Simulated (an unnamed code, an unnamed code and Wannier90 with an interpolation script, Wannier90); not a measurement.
# SiO2 (Stishovite): what limits a Wannier interpolation of GW, part 2 of 3

Aim: vary the Wannier model and the GW settings for SiO2 (Stishovite) and see what the interpolated bands lose.

Wannier90 4.0.3; maximally localised Wannier functions from the overlaps of LDA states (plane waves, PAW). Known limits of the many-body steps: not at the basis limit; coarse k mesh.

So far. Step 3 (Wannier model on 8×8×12, by Wannier90): Near the gap the model misses directly solved bands by 2.3 meV r.m.s. and by 39 meV at most in the window tested. This tests the starting bands, not the corrections carried with them.

### Step 4. Wannier model on 8×8×12, by the program's own minimiser

This step: maximally localised Wannier functions, LDA, plane waves, PAW.

input.yaml

```yaml
crystal:
  lattice:
    - [4.1773, 0.0, 0.0]
    - [0.0, 4.1773, 0.0]
    - [0.0, 0.0, 2.6652]
  atoms:
    - { symbol: Si, position: [0.0, 0.0, 0.0] }
    - { symbol: Si, position: [0.5, 0.5, 0.5] }
    - { symbol: O, position: [0.3059, 0.3059, 0.0] }
    - { symbol: O, position: [0.1941, 0.8059, 0.5] }
    - { symbol: O, position: [0.6941, 0.6941, 0.0] }
    - { symbol: O, position: [0.8059, 0.1941, 0.5] }
kpoints:
  mp_grid: { grid: [4, 4, 6] }
hamiltonian:
  xc: lda
scf:
  occupations: { method: fixed }
  n_extra_bands: 30
output:
  wannier:
    kmesh: [8, 8, 12]
    projections:
      - { species: O, l: p, shell: 2 }
      - { species: Si, l: s, shell: 3 }
      - { species: Si, l: p, shell: 3 }
    minimise: true
    write_hr: true
    seedname: w
    conv_tol: 1.0e-06
    max_iter: 20000
    stability_check: false
    disentanglement:
      window: [-0.77, 28.48]
      frozen_window: [-0.77, 19.92]
      conv_tol: 1.0e-08
```

Launch:

```sh
> dft run input.yaml --threads 8 --pin off --max-ram 18432MiB --backend cpu --events-out ev --progress --plain --runs-dir out
```

Numbers of over 12 decimals in the logs are rounded to 6 here.

Output:

```text
scf.n_extra_bands = 30 over 16 filled bands (N_el = 32.0): the run solves 46 bands
Engine: dft, aarch64-unknown-linux-gnu
Pseudopotentials: kind: paw
Pseudopotential: Si, paw, valence charge 4, recommended cutoff 420 eV (normal), Si.paw
Pseudopotential: O, paw, valence charge 6, recommended cutoff 420 eV (normal), O.paw
Functional definition: SPW92
  exchange = slater_x
  correlation = pw_c
Crystal: 6 atoms, lattice volume = 46.507 Å³
Basis set: ecut = 420 eV, 913 PW (Γ)
Bands: 46, of which v1, the nominal top of the filled ones, is band 16 counted from 1 (15 counted from 0)
Symmetry: 16 space group operations
Space group: P42/mnm (ITA 136), of the structure as read, at distance tolerance 3.6e-5 Å
k-points: 24 of 96
Non-local potential: Si, projectors of the file, l = 0: 2, l = 1: 2, l = 2: 2
Non-local potential: O, projectors of the file, l = 0: 2, l = 1: 2, l = 2: 1
PAW form: soft (Blöchl's): semilocal exchange-correlation on the pseudo side does not see the compensation charge
PAW frozen core: Si, regenerated for the run's functional, and the local potential with it (the file was generated under x = pbe(κ = 0.804, μ = 0.219515), c = pbe(β = 0.066725))
PAW frozen core: O, regenerated for the run's functional, and the local potential with it (the file was generated under x = pbe(κ = 0.804, μ = 0.219515), c = pbe(β = 0.066725))
PAW one-centre angular grid: Si, 110 points (default); XC on 64 Gauss nodes
PAW one-centre angular grid: O, 110 points (default); XC on 64 Gauss nodes
Initial density: superposition of atomic densities (neutral atoms: chi_scale 0, normalization atom), corrected by the library's trained network
[...]
SCF 1 converged in 6 iterations: F = -3445.417450 eV  dr2 = 1.21e-9
[...]
NSCF: frozen V_eff on 109 k-points
the Wannier pass solved 109 of the 768 points of its mesh, and has the states at the others by symmetry: states obtained by the crystal's operations at points that were solved too leave a residual of 4.42e-13 eV (read by the count's bands and the next), within 6.67e-6 eV
SCF converged after 6 iterations
Free energy (F): -3445.417450 eV
Harris-Foulkes:  -3445.417450 eV  (|F-HF|=1.20e-10)
Internal energy: -3445.417450 eV  (E = F + TS)
E sigma→0 (E₀):  -3445.417450 eV
Fermi energy:    10.309875 eV
--- Per-component energies (eV) ---
  E_band       = 58.074053
  E_kinetic    = 810.737597
  E_local      = -1218.550275  (includes V_loc(G=0)·N_el)
  E_nonlocal   = 246.480660
  E_hartree    = 427.166556
  E_xc         = -406.508153
  E_vxc        = -476.767992  (∫ρ·V_xc dr)
  E_paw        = -1565.119944  (= ΣΔE_a)
  E_vpaw       = -158.169372  (= ΣTr[D̂ρ^β])
  E_aug_tail   = 0.010316  (compensation charges beyond the density's cutoff)
  E_ewald      = -1740.190554
  E_core_change = 0.556347  (= ΣΔE_core)
  E_smearing   = -0.000000  (= −TS)
  E_closure    = 0.000000  (closes the sum)
  Σ components = -3445.417450   (vs F -3445.417450, Δ=0.00e0)
--- Band table (eV; the first three rows and the last of 24) ---
  k-point 0: bands = [... 12 lower, 7.7694, 9.4101, 9.4101, 10.3099, 15.9248, 16.7815, 18.6665, 18.6665, ... 26 higher]
  k-point 1: bands = [... 12 lower, 6.6609, 9.1303, 9.1303, 9.9593, 17.0290, 18.5937, 20.1360, 20.1360, ... 26 higher]
  k-point 2: bands = [... 12 lower, 5.4806, 8.2999, 8.2999, 8.8405, 18.1334, 20.4741, 20.8858, 22.4511, ... 26 higher]
  k-point 23: bands = [... 12 lower, 8.5164, 8.5164, 8.7355, 8.7355, 17.3632, 17.3632, 21.0830, 21.0830, ... 26 higher]
Wannier search: line search 1 of at most 20000: gauge-dependent spread (as the search counts it) 5.6377397 Å², largest recent change 2.7e-1 Å² against conv_tol 1.0e-6 Å², 0 stops escaped
```

Wall time 7.9 s (8 threads of Arm Neoverse V2, shared host); peak memory 0.86 GiB.

This step gave:

```
gauge-invariant spread     : 22.02 Å²
diagonal spread            : 0.003925 Å²
off-diagonal spread        : 5.130 Å²
total spread               : 27.16 Å²
least projectability       : 0.1854
localisation steps         : 56
disentanglement steps      : 312
r.m.s. interpolation error : 0.001316 eV
r.m.s. error near the gap  : 0.002315 eV
```

Near the gap the model misses directly solved bands by 2.3 meV r.m.s. and by 39 meV at most in the window tested. This tests the starting bands, not the corrections carried with them.

Frozen up to 9.61 eV; above it the model need not follow the bands. Electronic bands along the path, in eV, zero at the valence-band top; v1 is the highest filled band, c1 the lowest empty one:

| point | v4 | v3 | v2 | v1 | c1 | c2 | c3 | c4 |
| --- | --- | --- | --- | --- | --- | --- | --- | --- |
| Γ | -2.54 | -0.90 | -0.90 | 0.00 | 5.61 | 6.47 | 8.36 | 8.36 |
| halfway | -2.50 | -2.10 | -1.00 | -0.47 | 6.46 | 7.01 | 8.53 | 8.54 |
| X | -2.72 | -2.72 | -1.08 | -1.08 | 7.63 | 7.63 | 8.91 | 8.91 |
| halfway | -2.96 | -2.96 | -1.50 | -1.50 | 7.40 | 7.40 | 9.39 | 9.39 |
| M | -2.72 | -2.72 | -2.32 | -2.32 | 7.29 | 7.29 | 9.90 | 9.90 |
| halfway | -2.60 | -2.52 | -1.48 | -0.82 | 6.68 | 7.50 | 8.51 | 9.31 |
| Γ | -2.54 | -0.90 | -0.90 | 0.00 | 5.61 | 6.47 | 8.36 | 8.36 |
| halfway | -4.41 | -1.54 | -1.54 | -0.81 | 7.40 | 9.73 | 10.97 | 11.40 |
| Z | -3.16 | -3.16 | -2.72 | -2.72 | 8.91 | 8.91 | 12.56 | 12.56 |
| halfway | -2.85 | -2.85 | -2.30 | -2.30 | 8.82 | 8.82 | 10.77 | 10.77 |
| R | -2.32 | -2.32 | -1.80 | -1.80 | 8.60 | 8.60 | 9.74 | 9.74 |
| halfway | -2.29 | -2.29 | -1.66 | -1.66 | 7.58 | 7.58 | 11.00 | 11.00 |
| A | -1.79 | -1.79 | -1.57 | -1.57 | 7.05 | 7.05 | 11.19 | 11.19 |
| halfway | -2.61 | -2.51 | -2.38 | -1.87 | 7.88 | 8.36 | 10.48 | 12.11 |
| Z | -3.16 | -3.16 | -2.72 | -2.72 | 8.91 | 8.91 | 12.56 | 12.56 |
| jump to X | -2.72 | -2.72 | -1.08 | -1.08 | 7.63 | 7.63 | 8.91 | 8.91 |
| halfway | -2.92 | -2.92 | -1.46 | -1.46 | 8.95 | 8.95 | 10.58 | 10.58 |
| R | -2.32 | -2.32 | -1.80 | -1.80 | 8.60 | 8.60 | 9.74 | 9.74 |
| jump to M | -2.72 | -2.72 | -2.32 | -2.32 | 7.29 | 7.29 | 9.90 | 9.90 |
| halfway | -1.97 | -1.97 | -1.74 | -1.74 | 8.02 | 8.02 | 11.95 | 11.95 |
| A | -1.79 | -1.79 | -1.57 | -1.57 | 7.05 | 7.05 | 11.19 | 11.19 |

The same for Kohn-Sham, solved directly:

| point | v4 | v3 | v2 | v1 | c1 | c2 | c3 | c4 |
| --- | --- | --- | --- | --- | --- | --- | --- | --- |
| Γ | -2.54 | -0.90 | -0.90 | 0.00 | 5.61 | 6.47 | 8.36 | 8.36 |
| X | -2.72 | -2.72 | -1.08 | -1.08 | 7.63 | 7.63 | 8.91 | 8.91 |
| M | -2.72 | -2.72 | -2.32 | -2.32 | 7.29 | 7.29 | 9.89 | 9.89 |
| Γ | -2.54 | -0.90 | -0.90 | 0.00 | 5.61 | 6.47 | 8.36 | 8.36 |
| Z | -3.16 | -3.16 | -2.72 | -2.72 | 8.91 | 8.91 | 12.41 | 12.41 |
| R | -2.32 | -2.32 | -1.80 | -1.80 | 8.60 | 8.60 | 9.73 | 9.73 |
| A | -1.79 | -1.79 | -1.57 | -1.57 | 7.05 | 7.05 | 10.77 | 10.77 |
| Z | -3.16 | -3.16 | -2.72 | -2.72 | 8.91 | 8.91 | 12.41 | 12.41 |
| X | -2.72 | -2.72 | -1.08 | -1.08 | 7.63 | 7.63 | 8.91 | 8.91 |
| R | -2.32 | -2.32 | -1.80 | -1.80 | 8.60 | 8.60 | 9.73 | 9.73 |
| M | -2.72 | -2.72 | -2.32 | -2.32 | 7.29 | 7.29 | 9.89 | 9.89 |
| A | -1.79 | -1.79 | -1.57 | -1.57 | 7.05 | 7.05 | 10.77 | 10.77 |

### Step 5. Wannier model on 4×4×6, by Wannier90

This step: maximally localised Wannier functions from the overlaps of LDA states (plane waves, PAW).

w.win

```
num_iter = 1200
conv_tol = 1.0e-8
conv_window = 5
dis_num_iter = 4000
dis_conv_tol = 1.0e-8
dis_mix_ratio = 0.7
write_hr = true
use_ws_distance = false
num_print_cycles = 50
! dft wannier90 interface
! projections by site (counted from 0) and shell: 2 2P, 3 2P, 4 2P, 5 2P, 0 3S, 1 3S, 0 3P, 1 3P
! states of the run's bands (counted from 1): 1-32
num_bands = 32
num_wann  = 20
dis_win_min = -0.77
dis_win_max = 28.48
dis_froz_min = -0.77
dis_froz_max = 19.92
guiding_centres = true

begin unit_cell_cart
Ang
                   4.1773                      0.0                      0.0
                      0.0                   4.1773                      0.0
                      0.0                      0.0                   2.6652
end unit_cell_cart

begin atoms_frac
Si                       0.0                      0.0                      0.0
Si                       0.5                      0.5                      0.5
O                     0.3059                   0.3059                      0.0
O                     0.1941                   0.8059                      0.5
O                     0.6941                   0.6941                      0.0
O                     0.8059                   0.1941                      0.5
end atoms_frac

mp_grid = 4 4 6

[... the mesh's points ...]
```

Launch:

```sh
> OMP_NUM_THREADS=1 mpirun -n 8 wannier90.x w > wannier90.x.log
```

Output:

```text
[banner, memory and clock lines left out]
TEM
                                    ------

                              Lattice Vectors (Ang)
                    a_1     4.177300   0.000000   0.000000
                    a_2     0.000000   4.177300   0.000000
                    a_3     0.000000   0.000000   2.665200

                   Unit Cell Volume:      46.50730  (Ang^3)

                        Reciprocal-Space Vectors (Ang^-1)
                    b_1     1.504126   0.000000   0.000000
                    b_2     0.000000   1.504126   0.000000
                    b_3     0.000000   0.000000   2.357491

 *----------------------------------------------------------------------------*
 |   Site       Fractional Coordinate          Cartesian Coordinate (Ang)     |
 +----------------------------------------------------------------------------+
 | si   1   0.00000   0.00000   0.00000   |    0.00000   0.00000   0.00000    |
 | si   2   0.50000   0.50000   0.50000   |    2.08865   2.08865   1.33260    |
 | o    1   0.30590   0.30590   0.00000   |    1.27784   1.27784   0.00000    |
 | o    2   0.19410   0.80590   0.50000   |    0.81081   3.36649   1.33260    |
 | o    3   0.69410   0.69410   0.00000   |    2.89946   2.89946   0.00000    |
 | o    4   0.80590   0.19410   0.50000   |    3.36649   0.81081   1.33260    |
 *----------------------------------------------------------------------------*
                                ------------
                                K-POINT GRID
                                ------------

             Grid size =  4 x  4 x  6      Total points =   96

 *---------------------------------- MAIN ------------------------------------*
 |  Number of Wannier Functions               :                20             |
[...]
Sum of centres and spreads ( 33.418400, 33.418400, 13.326000 )    25.33755672

      1    -0.377E+00     0.5532135411       25.3375567192       0.30  <-- CONV
        O_D=      0.0046585 O_OD=      5.2584115 O_TOT=     25.3375567 <-- SPRD
 Delta: O_D= -0.2730804E-04 O_OD= -0.3774323E+00 O_TOT= -0.3774596E+00 <-- DLTA

             <<<     Delta < 1.000E-08  over  5 iterations     >>>
             <<< Wannierisation convergence criteria satisfied >>>

 Final State
[...]
WF centre and spread   19  (  2.088650,  2.088650,  1.332600 )     1.84908896
  WF centre and spread   20  (  2.088650,  2.088650,  1.332600 )     1.84908896
  Sum of centres and spreads ( 33.418400, 33.418400, 13.326000 )    25.08849451

         Spreads (Ang^2)       Omega I      =    20.074486747
        ================       Omega D      =     0.004309043
                               Omega OD     =     5.009698720
    Final Spread (Ang^2)       Omega Total  =    25.088494511

 Writing checkpoint file w.chk... done

 *---------------------------------------------------------------------------*
 |                               PLOTTING                                    |
 *---------------------------------------------------------------------------*

 All done: wannier90 exiting
```

This step gave:

| Item | Value |
| --- | --- |
| gauge-invariant spread | 20.07 Å² |
| diagonal spread | 0.004309 Å² |
| off-diagonal spread | 5.010 Å² |
| total spread | 25.09 Å² |
| disentanglement steps | 109 |
| r.m.s. interpolation error | 0.007888 eV |
| r.m.s. error near the gap | 0.01374 eV |

Near the gap the model misses directly solved bands by 13.7 meV r.m.s. and by 106 meV at most in the window tested. This tests the starting bands, not the corrections carried with them.

Frozen up to 9.61 eV; above it the model need not follow the bands. The electronic bands at the labelled points (eV, zero at the valence-band top; v1 is the highest filled band, c1 the lowest empty one):

| point | v4 | v3 | v2 | v1 | c1 | c2 | c3 | c4 |
| --- | --- | --- | --- | --- | --- | --- | --- | --- |
| Γ | -2.54 | -0.90 | -0.90 | 0.00 | 5.61 | 6.47 | 8.36 | 8.36 |
| halfway | -2.50 | -2.10 | -1.00 | -0.47 | 6.46 | 7.01 | 8.53 | 8.54 |
| X | -2.72 | -2.72 | -1.08 | -1.08 | 7.63 | 7.63 | 8.91 | 8.91 |
| halfway | -2.96 | -2.96 | -1.50 | -1.50 | 7.40 | 7.40 | 9.39 | 9.39 |
| M | -2.72 | -2.72 | -2.32 | -2.32 | 7.29 | 7.29 | 9.91 | 9.91 |
| halfway | -2.60 | -2.52 | -1.48 | -0.82 | 6.68 | 7.50 | 8.51 | 9.31 |
| Γ | -2.54 | -0.90 | -0.90 | 0.00 | 5.61 | 6.47 | 8.36 | 8.36 |
| halfway | -4.42 | -1.54 | -1.54 | -0.81 | 7.44 | 9.59 | 11.13 | 11.52 |
| Z | -3.16 | -3.16 | -2.72 | -2.72 | 8.91 | 8.91 | 12.56 | 12.56 |
| halfway | -2.85 | -2.85 | -2.30 | -2.30 | 8.82 | 8.82 | 10.82 | 10.82 |
| R | -2.32 | -2.32 | -1.80 | -1.80 | 8.60 | 8.60 | 9.78 | 9.78 |
| halfway | -2.29 | -2.29 | -1.66 | -1.66 | 7.58 | 7.58 | 11.08 | 11.08 |
| A | -1.79 | -1.79 | -1.57 | -1.57 | 7.05 | 7.05 | 11.46 | 11.46 |
| halfway | -2.61 | -2.51 | -2.38 | -1.87 | 7.88 | 8.36 | 10.48 | 12.13 |
| Z | -3.16 | -3.16 | -2.72 | -2.72 | 8.91 | 8.91 | 12.56 | 12.56 |
| jump to X | -2.72 | -2.72 | -1.08 | -1.08 | 7.63 | 7.63 | 8.91 | 8.91 |
| halfway | -2.91 | -2.91 | -1.45 | -1.45 | 8.92 | 8.92 | 10.62 | 10.62 |
| R | -2.32 | -2.32 | -1.80 | -1.80 | 8.60 | 8.60 | 9.78 | 9.78 |
| jump to M | -2.72 | -2.72 | -2.32 | -2.32 | 7.29 | 7.29 | 9.91 | 9.91 |
| halfway | -1.97 | -1.97 | -1.74 | -1.74 | 8.02 | 8.02 | 12.01 | 12.01 |
| A | -1.79 | -1.79 | -1.57 | -1.57 | 7.05 | 7.05 | 11.46 | 11.46 |

The same for Kohn-Sham, solved directly:

(Unchanged from step 4.)

[end of part 2 of 3]

[Paths, hosts, dates, memory and timing lines, banners, echoed tables and standing remarks are left out of the program output.]

[Logs are printed without paths, hosts, clocks, repeated set-up lines and the standing remarks that a program may print on its own settings, such as how far it seeks lower states.]

[Runs of the session that timed out or met a known fault of the program may be left out.]

[Hosts, paths, dates, database ids (printed as entryN), source tags and the programs' standing remarks are cut or masked in the printed files.]
